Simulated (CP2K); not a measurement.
# Near-edge X-ray absorption of 2-formylpyrrole by TDDFT

Wanted: line positions and strengths at the C K edge of 2-formylpyrrole.

Method: linear-response TDDFT with core-valence separation, all-electron GAPW, in CP2K 2026.2.

**1. Starting point**

Bond lengths: O1–C2 1.228 Å, C2–C3 1.440 Å, C3–C4 1.383 Å, C4–C5 1.417 Å, C5–C6 1.376 Å, C3–N7 1.376 Å, C6–N7 1.369 Å, C2–H8 1.104 Å, C4–H9 1.083 Å, C5–H10 1.083 Å, C6–H11 1.082 Å, N7–H12 1.013 Å. Angles: O1–C2–C3 123.8°, O1–C2–H8 120.4°, C3–C2–H8 115.8°, C2–C3–C4 129.9°, C2–C3–N7 122.9°, C4–C3–N7 107.2°, C3–C4–C5 107.7°, C3–C4–H9 126.0°, C5–C4–H9 126.3°, C4–C5–C6 107.3°, C4–C5–H10 127.0°, C6–C5–H10 125.7°, C5–C6–N7 107.9°, C5–C6–H11 131.3°.

**2. Relaxing the start structure**

The start structure is a rough guess, built from the bonding pattern.

Input file run.inp:

```
&GLOBAL
  PROJECT mol
  RUN_TYPE GEO_OPT
  PRINT_LEVEL LOW
  PREFERRED_DIAG_LIBRARY SCALAPACK
&END GLOBAL
&MOTION
  &GEO_OPT
    OPTIMIZER BFGS
    MAX_ITER 60
    MAX_FORCE 6.0E-4
    MAX_DR 6.0E-3
    RMS_DR 3.0E-3
  &END GEO_OPT
&END MOTION
&FORCE_EVAL
  &DFT
    BASIS_SET_FILE_NAME BASIS_MOLOPT_UZH
    POTENTIAL_FILE_NAME POTENTIAL_UZH
    CHARGE 0
    &MGRID
      CUTOFF 320
      REL_CUTOFF 40
    &END MGRID
    &SCF
      EPS_SCF 1.0E-6
      MAX_SCF 60
    &END SCF
    &XC
      &XC_FUNCTIONAL PBE
      &END XC_FUNCTIONAL
    &END XC
  &END DFT
  &SUBSYS
    &CELL
      ABC 13 13 13
      PERIODIC XYZ
    &END CELL
    &TOPOLOGY
      &CENTER_COORDINATES
      &END CENTER_COORDINATES
    &END TOPOLOGY
    &COORD
      O    -2.777000   -0.407300    0.701500
      C    -1.980800    0.445400    0.319500
      C    -0.584700    0.186700    0.080700
      C     0.415100    1.041100   -0.345800
      C     1.616700    0.294600   -0.422500
      C     1.322700   -0.994800   -0.041900
      N    -0.011600   -1.051200    0.260900
      H    -2.315500    1.481200    0.137300
      H     0.297500    2.092100   -0.578700
      H     2.591100    0.658500   -0.723000
      H     1.946100   -1.875400    0.039600
      H    -0.519500   -1.871000    0.572400
    &END COORD
    &KIND O
      BASIS_SET TZV2P-MOLOPT-PBE-GTH-q6
      POTENTIAL GTH-PBE-q6
    &END KIND
    &KIND C
      BASIS_SET TZV2P-MOLOPT-PBE-GTH-q4
      POTENTIAL GTH-PBE-q4
    &END KIND
    &KIND N
      BASIS_SET TZV2P-MOLOPT-PBE-GTH-q5
      POTENTIAL GTH-PBE-q5
    &END KIND
    &KIND H
      BASIS_SET TZV2P-MOLOPT-PBE-GTH-q1
      POTENTIAL GTH-PBE-q1
    &END KIND
  &END SUBSYS
&END FORCE_EVAL
```

Started as:

```console
OMP_NUM_THREADS=2 cp2k.psmp -i run.inp -o run.out
```

Numbers of over 12 decimals in the logs are rounded to 6 here.

The program printed:

```text
 [... set-up and first SCF ...]
    19 DIIS/Diag.  0.85E-06    1.6     0.00000076       -57.3664482223 -1.66E-12
  *** SCF run converged in    19 steps ***
  Electronic density on regular grids:        -35.9999999824        0.0000000176
  Core density on regular grids:               35.9999999977       -0.0000000023
  Total charge density on r-space grids:        0.0000000152
  Total charge density g-space grids:           0.0000000152
  Overlap energy of the core charge distribution:               2.70136e-06
[...]
Total charge density on r-space grids:        0.0000000567
  Total charge density g-space grids:           0.0000000567
  Overlap energy of the core charge distribution:               2.28228e-06
  Self energy of the core charge distribution:               -140.079278
  Core Hamiltonian energy:                                     42.473360
  Hartree energy:                                              56.726527
  Exchange-correlation energy:                                -16.488308
  Total energy:                                               -57.367697
 ENERGY| Total FORCE_EVAL ( QS ) energy [hartree]            -57.367697
```

Run time: 2.6 min. Hardware: 2 threads of Arm Neoverse V1, shared host; peak memory 1.2 GiB.

The optimisation converged. Bond lengths (Å): O1–C2 1.238, C2–C3 1.446, C3–C4 1.401, C3–N7 1.383, C4–C5 1.411, C5–C6 1.395, C6–N7 1.364, C–H 1.084 to 1.115, N–H 1.015.

**3. C K edge, PBEh(45%), aug-cc-pVDZ**

One atom of each bonding pattern is excited: C2 (bonded to C, O and H), C3 (bonded to 2 C and N), C4 (bonded to 2 C and H), C5 (bonded to 2 C and H) and C6 (bonded to C, N and H).

Input file run.inp:

```
&GLOBAL
  PROJECT mol
  RUN_TYPE ENERGY
  PRINT_LEVEL LOW
  PREFERRED_DIAG_LIBRARY SCALAPACK
&END GLOBAL
&FORCE_EVAL
  &DFT
    BASIS_SET_FILE_NAME EMSL_BASIS_SETS
    POTENTIAL_FILE_NAME POTENTIAL
    AUTO_BASIS RI_XAS MEDIUM
    CHARGE 0
    &MGRID
      CUTOFF 300
      REL_CUTOFF 50
      NGRIDS 5
    &END MGRID
    &QS
      METHOD GAPW
    &END QS
    &POISSON
      PERIODIC NONE
      PSOLVER WAVELET
    &END POISSON
    &SCF
      SCF_GUESS ATOMIC
      EPS_SCF 1.0E-07
      MAX_SCF 60
    &END SCF
    &XC
      &XC_FUNCTIONAL
        &HYB_GGA_XC_PBEH
          _BETA 0.45
        &END HYB_GGA_XC_PBEH
      &END XC_FUNCTIONAL
      &HF
        FRACTION 0.45
        &MEMORY
          MAX_MEMORY 4800
        &END MEMORY
      &END HF
    &END XC
    &XAS_TDP
      &DONOR_STATES
        DEFINE_EXCITED BY_INDEX
        ATOM_LIST 2 3 4 5 6
        STATE_TYPES 1s 1s 1s 1s 1s
        N_SEARCH 7
        LOCALIZE
      &END DONOR_STATES
      TAMM_DANCOFF T
      N_EXCITED 30
      GRID C 150 200
      &KERNEL
        RI_REGION 3
        &XC_FUNCTIONAL
          &HYB_GGA_XC_PBEH
            _BETA 0.45
          &END HYB_GGA_XC_PBEH
        &END XC_FUNCTIONAL
        &EXACT_EXCHANGE
          FRACTION 0.45
        &END EXACT_EXCHANGE
      &END KERNEL
    &END XAS_TDP
    &LOCALIZE
    &END LOCALIZE
  &END DFT
  &SUBSYS
    &CELL
      ABC 14 14 14
      PERIODIC NONE
    &END CELL
    &TOPOLOGY
      &CENTER_COORDINATES
      &END CENTER_COORDINATES
    &END TOPOLOGY
    &COORD
      O    -2.795273   -0.429238    0.709755
      C    -1.990194    0.429071    0.324988
      C    -0.585673    0.189215    0.079633
      C     0.429816    1.052070   -0.352623
      C     1.624897    0.305275   -0.427420
      C     1.321125   -0.999715   -0.039535
      N    -0.008761   -1.054887    0.260352
      H    -2.315995    1.479401    0.138830
      H     0.296816    2.104420   -0.582001
      H     2.604123    0.662967   -0.726185
      H     1.955811   -1.875533    0.039212
      H    -0.536693   -1.863046    0.574993
    &END COORD
    &KIND O
      BASIS_SET aug-cc-pVDZ
      POTENTIAL ALL
    &END KIND
    &KIND C
      BASIS_SET aug-cc-pVDZ
      POTENTIAL ALL
    &END KIND
    &KIND N
      BASIS_SET aug-cc-pVDZ
      POTENTIAL ALL
    &END KIND
    &KIND H
      BASIS_SET aug-cc-pVDZ
      POTENTIAL ALL
    &END KIND
  &END SUBSYS
&END FORCE_EVAL
```

The program printed:

```text
[banner, memory and clock lines left out]
 [... set-up lines ...]
 [... banner ...]
 TOTAL NUMBERS AND MAXIMUM NUMBERS
  Total number of            - Atomic kinds:                                   4
                             - Atoms:                                         12
                             - Shell sets:                                    81
                             - Shells:                                        88
                             - Primitive Cartesian functions:                154
                             - Cartesian basis functions:                    220
                             - Spherical basis functions:                    206
  Maximum angular momentum of the orbital basis functions:                     2
 SCF PARAMETERS         Density guess:                                    ATOMIC
                        max_scf:                                              60
                        max_scf_history:                                       0
                        max_diis:                                              4
                        eps_scf:                                        1.00E-07
                        eps_scf_history:                                0.00E+00
                        eps_diis:                                       1.00E-01
                        eps_eigval:                                     1.00E-05
                        level_shift [a.u.]:                             0.000000
                        Mixing method:                           DIRECT_P_MIXING
                        No outer SCF
 Extrapolation method: initial_guess
 Number of electrons:                                                         50
 Number of occupied orbitals:                                                 25
 Number of molecular orbitals:                                                25
 Number of orbital functions:                                                206
 Number of independent orbital functions:                                    206
 SCF WAVEFUNCTION OPTIMIZATION
  Step     Update method      Time    Convergence         Total energy    Change
     1 P_Mix/Diag. 0.40E+00   22.2     1.40359208      -325.3707425671 -3.25E+02
     2 P_Mix/Diag. 0.40E+00    4.2     0.80659542      -324.2448476943  1.13E+00
     3 P_Mix/Diag. 0.40E+00    4.3     0.49041066      -323.7293194370  5.16E-01
     4 P_Mix/Diag. 0.40E+00    4.3     0.29401900      -323.4805575344  2.49E-01
     5 P_Mix/Diag. 0.40E+00    4.3     0.17616863      -323.3538110342  1.27E-01
     6 P_Mix/Diag. 0.40E+00    4.3     0.10518315      -323.2861258067  6.77E-02
     7 P_Mix/Diag. 0.40E+00    4.3     0.06260627      -323.2486321253  3.75E-02
     8 DIIS/Diag.  0.20E-02    4.3     0.06107616      -323.2273043622  2.13E-02
     9 DIIS/Diag.  0.37E-03    4.3     0.00093738      -323.1971014007  3.02E-02
    10 DIIS/Diag.  0.59E-03    4.3     0.00161264      -323.1971003521  1.05E-06
    11 DIIS/Diag.  0.25E-03    4.4     0.00044516      -323.1971019366 -1.58E-06
    12 DIIS/Diag.  0.75E-04    4.3     0.00015377      -323.1971020866 -1.50E-07
    13 DIIS/Diag.  0.34E-04    4.3     0.00001960      -323.1971020923 -5.75E-09
    14 DIIS/Diag.  0.19E-04    4.4     0.00000584      -323.1971020928 -4.83E-10
    15 DIIS/Diag.  0.16E-05    4.4     0.00000415      -323.1971020930 -1.31E-10
    16 DIIS/Diag.  0.65E-06    4.4     0.00000155      -323.1971020930 -1.17E-11
    17 DIIS/Diag.  0.69E-06    4.4     0.00000070      -323.1971020930 -6.82E-13
    18 DIIS/Diag.  0.28E-06    4.4     0.00000033      -323.1971020930 -1.08E-12
    19 DIIS/Diag.  0.30E-06    4.4     0.00000012      -323.1971020930  5.68E-14
    20 DIIS/Diag.  0.13E-06    4.3     0.00000004      -323.1971020930  3.98E-13
  *** SCF run converged in    20 steps ***
  Electronic density on regular grids:        -36.9634255579       13.0365744421
  Core density on regular grids:               50.0000000000       -0.0000000000
  Hard and soft densities (Lebedev):         -267.7025254825     -254.6659505599
  Total Rho_soft + Rho1_hard - Rho1_soft      -50.0000004805
  Total charge density (r-space):              -0.0000004805
  Total Rho_soft + Rho0_soft (g-space):        -0.0000005599
  Overlap energy of the core charge distribution:               8.51963e-06
  Self energy of the core charge distribution:               -273.325800
  Core Hamiltonian energy:                                    -48.238424
  Hartree energy:                                              99.942617
  Exchange-correlation energy:                                -10.101740
  Hartree-Fock Exchange energy:                               -19.111243
  GAPW| Exc from hard and soft atomic rho1:                   -14.882569
  GAPW| local Eh = 1 center integrals:                        -57.479951
  Total energy:                                              -323.197102
  !===========================================================================!
  !                              XAS TDP                                      !
  !    Starting TDDFPT driven X-rays absorption spectroscopy calculations     !
  !===========================================================================!
  # Create and initialize the XAS_TDP environment
 LOCALIZE| The spread relative to a set of orbitals is computed
[...]
[... set-up lines ...]
  XAS_TDP| Exact Exchange Kernel: Yes
  EXACT_EXCHANGE| Scale: 0.450
  EXACT_EXCHANGE| Potential : Coulomb
  EXACT_EXCHANGE| EPS_SCREENING: 1.0E-08
  XAS_TDP| Overlap matrix occupation:  1.00
  # Localizing core orbitals for better identification
    Spread Functional     sum_in -w_i ln(|z_in|^2)    sum_in w_i(1-|z_in|^2)
                          sum_in w_i(1-|z_in|^2)/n
    Initial Spread (Berry) :                 0.6378165273        0.6372451957
                                             0.0910350280
    Localization by iterative Jacobi rotation
    Localization  for spin   1 converged in      2 iterations
    Spread Functional     sum_in -w_i ln(|z_in|^2)    sum_in w_i(1-|z_in|^2)
                          sum_in w_i(1-|z_in|^2)/n
    Total Spread (Berry) :                   0.6166118950        0.6160825303
                                             0.0880117900
  # Diagonalize localized MOs wrt the KS matrix in the subspace of each excited
    atom for better donor state identification.
  # Assign the relevant subset of the    7  lowest energy MOs to excited atoms
                    Associated    Associated        Distance to   MO spread (Ang^2)
  Spin  MO index    atom index     atom kind    MO center (Ang)   -w_i ln(|z_ij|^2)
     1         3             2             C          7.609E-05           2.756E-02
     1         4             6             C          1.044E-04           2.757E-02
     1         5             3             C          8.900E-05           2.757E-02
     1         6             4             C          2.096E-05           2.757E-02
     1         7             5             C          2.235E-05           2.757E-02
  # Integrating the xc kernel on the atomic grids ...
      Excited atom, natoms in RI_REGION:
                 2                    8
                 3                   10
                 4                    9
                 5                    8
                 6                    8
  # Computing the RI 3-center Coulomb integrals ...
  # Computing the RI 3-center Exchange integrals for batch    1(/   3) of 2 atoms of kind: C
  # Start of calculations for donor state of type 1s for atom   4 of kind C
    The following localized MO(s) have been associated with the donor state(s)
    based on the overlap with the components of a minimal STO basis:
                                             Spin   MO index     overlap(sum)
                                                1          6          0.97683
    The next best overlap for spin 1 is 0.00000 for MO with index    1
    Mulliken population analysis retricted to the associated MO(s) yields:
                                                  Spin  MO index     charge
                                                     1         6      0.975
    Calculations done:
    First singlet XAS excitation energy (eV):                281.196330
  # Start of calculations for donor state of type 1s for atom   5 of kind C
    The following localized MO(s) have been associated with the donor state(s)
    based on the overlap with the components of a minimal STO basis:
                                             Spin   MO index     overlap(sum)
                                                1          7          0.98020
    The next best overlap for spin 1 is 0.00000 for MO with index    1
    Mulliken population analysis retricted to the associated MO(s) yields:
                                                  Spin  MO index     charge
                                                     1         7      0.979
    Calculations done:
    First singlet XAS excitation energy (eV):                282.385876
  # Computing the RI 3-center Exchange integrals for batch    2(/   3) of 1 atoms of kind: C
  # Start of calculations for donor state of type 1s for atom   6 of kind C
    The following localized MO(s) have been associated with the donor state(s)
    based on the overlap with the components of a minimal STO basis:
                                             Spin   MO index     overlap(sum)
                                                1          4          0.98665
    The next best overlap for spin 1 is 0.00000 for MO with index    1
    Mulliken population analysis retricted to the associated MO(s) yields:
                                                  Spin  MO index     charge
                                                     1         4      0.986
    Calculations done:
    First singlet XAS excitation energy (eV):                282.105918
  # Computing the RI 3-center Exchange integrals for batch    3(/   3) of 2 atoms of kind: C
  # Start of calculations for donor state of type 1s for atom   2 of kind C
    The following localized MO(s) have been associated with the donor state(s)
    based on the overlap with the components of a minimal STO basis:
                                             Spin   MO index     overlap(sum)
                                                1          3          0.99390
    The next best overlap for spin 1 is 0.00000 for MO with index    1
    Mulliken population analysis retricted to the associated MO(s) yields:
                                                  Spin  MO index     charge
                                                     1         3      0.994
    Calculations done:
    First singlet XAS excitation energy (eV):                281.658838
  # Start of calculations for donor state of type 1s for atom   3 of kind C
    The following localized MO(s) have been associated with the donor state(s)
    based on the overlap with the components of a minimal STO basis:
                                             Spin   MO index     overlap(sum)
                                                1          5          0.98636
    The next best overlap for spin 1 is 0.00000 for MO with index    1
    Mulliken population analysis retricted to the associated MO(s) yields:
                                                  Spin  MO index     charge
                                                     1         5      0.986
    Calculations done:
    First singlet XAS excitation energy (eV):                282.151899
  !===========================================================================!
  !     End of TDDFPT driven X-rays absorption spectroscopy calculations      !
  !===========================================================================!
 ENERGY| Total FORCE_EVAL ( QS ) energy [hartree]           -323.197102
```

Run time: 2.2 min. Hardware: 2 threads; peak memory 2.5 GiB.

206 basis functions. The leading line of an atom is its first one with 35 % of the strongest within 2.5 eV of its lowest line over the strength cut. The first lines with a strength over 0.0015, states within 0.01 eV together:

| atom | energy (eV) | states | strength, one atom |
| --- | --- | --- | --- |
| C2 (bonded to C, O and H) | 281.66 | 1 | 0.0620 |
|  | 286.58 | 1 | 0.0149 |
|  | 287.26 | 1 | 0.0020 |
|  | 287.46 | 1 | 0.0077 |
|  | 288.03 | 1 | 0.0031 |
|  | 288.13 | 1 | 0.0042 |
|  | 288.57 | 1 | 0.0017 |
| C3 (bonded to 2 C and N) | 282.15 | 1 | 0.0178 |
|  | 284.56 | 1 | 0.0413 |
|  | 285.41 | 1 | 0.0024 |
|  | 286.24 | 1 | 0.0018 |
|  | 286.63 | 1 | 0.0026 |
|  | 286.97 | 1 | 0.0029 |
|  | 287.64 | 1 | 0.0182 |
| C4 (bonded to 2 C and H) | 281.20 | 1 | 0.0451 |
|  | 284.53 | 2 | 0.0171 |
|  | 285.29 | 1 | 0.0021 |
|  | 285.89 | 1 | 0.0028 |
|  | 286.42 | 1 | 0.0044 |
|  | 287.17 | 1 | 0.0041 |
|  | 287.26 | 1 | 0.0040 |
| C5 (bonded to 2 C and H) | 282.39 | 1 | 0.0476 |
|  | 282.59 | 1 | 0.0059 |
|  | 284.21 | 1 | 0.0091 |
|  | 285.05 | 1 | 0.0017 |
|  | 285.69 | 1 | 0.0018 |
|  | 285.71 | 1 | 0.0015 |
|  | 286.94 | 1 | 0.0053 |
| C6 (bonded to C, N and H) | 282.11 | 1 | 0.0504 |
|  | 285.16 | 1 | 0.0126 |
|  | 285.35 | 1 | 0.0071 |
|  | 286.23 | 1 | 0.0020 |
|  | 286.86 | 1 | 0.0034 |
|  | 286.98 | 1 | 0.0031 |
|  | 287.96 | 1 | 0.0091 |

On this uncorrected scale the thresholds (GW2X ionisation energy less its shift, from the run below) lie at C2 288.5, C3 287.0, C4 286.4, C5 286.2 and C6 287.4 eV; lines above them are discretised continuum.

Broadened with Gaussians of full width 0.5 eV, alike atoms added (oscillator strength per eV; rows of zeros left out):

| E (eV) | sum | C2 | C3 | C4 |
| --- | --- | --- | --- | --- |
| 280.75 | 0.009 | 0.000 | 0.000 | 0.009 |
| 281.00 | 0.056 | 0.001 | 0.000 | 0.055 |
| 281.25 | 0.100 | 0.018 | 0.000 | 0.082 |
| 281.50 | 0.120 | 0.088 | 0.000 | 0.030 |
| 281.75 | 0.139 | 0.106 | 0.006 | 0.003 |
| 282.00 | 0.159 | 0.032 | 0.026 | 0.000 |
| 282.25 | 0.184 | 0.002 | 0.030 | 0.000 |
| 282.50 | 0.113 | 0.000 | 0.009 | 0.000 |
| 282.75 | 0.030 | 0.000 | 0.001 | 0.000 |
| 283.00 | 0.003 | 0.000 | 0.000 | 0.000 |
| 283.75 | 0.002 | 0.000 | 0.000 | 0.000 |
| 284.00 | 0.014 | 0.000 | 0.003 | 0.001 |
| 284.25 | 0.058 | 0.000 | 0.028 | 0.013 |
| 284.50 | 0.114 | 0.000 | 0.075 | 0.032 |
| 284.75 | 0.076 | 0.000 | 0.051 | 0.019 |
| 285.00 | 0.039 | 0.000 | 0.009 | 0.004 |
| 285.25 | 0.046 | 0.000 | 0.004 | 0.004 |
| 285.50 | 0.032 | 0.000 | 0.004 | 0.005 |
| 285.75 | 0.021 | 0.000 | 0.003 | 0.006 |
| 286.00 | 0.020 | 0.001 | 0.004 | 0.007 |
| 286.25 | 0.030 | 0.008 | 0.005 | 0.008 |
| 286.50 | 0.049 | 0.026 | 0.006 | 0.008 |
| 286.75 | 0.054 | 0.021 | 0.008 | 0.004 |
| 287.00 | 0.058 | 0.007 | 0.008 | 0.013 |
| 287.25 | 0.070 | 0.013 | 0.009 | 0.028 |
| 287.50 | 0.095 | 0.017 | 0.031 | 0.022 |
| 287.75 | 0.098 | 0.012 | 0.044 | 0.009 |
| 288.00 | 0.089 | 0.014 | 0.025 | 0.007 |
| 288.25 | 0.085 | 0.013 | 0.013 | 0.013 |
| 288.50 | 0.108 | 0.010 | 0.016 | 0.024 |
| 288.75 | 0.106 | 0.011 | 0.022 | 0.029 |
| 289.00 | 0.082 | 0.011 | 0.029 | 0.020 |
| 289.25 | 0.079 | 0.014 | 0.016 | 0.013 |
| 289.50 | 0.078 | 0.013 | 0.008 | 0.016 |
| 289.75 | 0.045 | 0.006 | 0.007 | 0.010 |
| 290.00 | 0.036 | 0.003 | 0.007 | 0.014 |

[end of part 1 of 2]

[Banner, clock and machine lines of the logs are left out without a mark of their own.]

[Logs are printed without paths, hosts, clocks, repeated set-up lines and the standing remarks that a program may print on its own settings, such as how far it seeks lower states.]

[Hosts, paths, dates, database ids (printed as entryN), source tags and the programs' standing remarks are cut or masked in the printed files.]
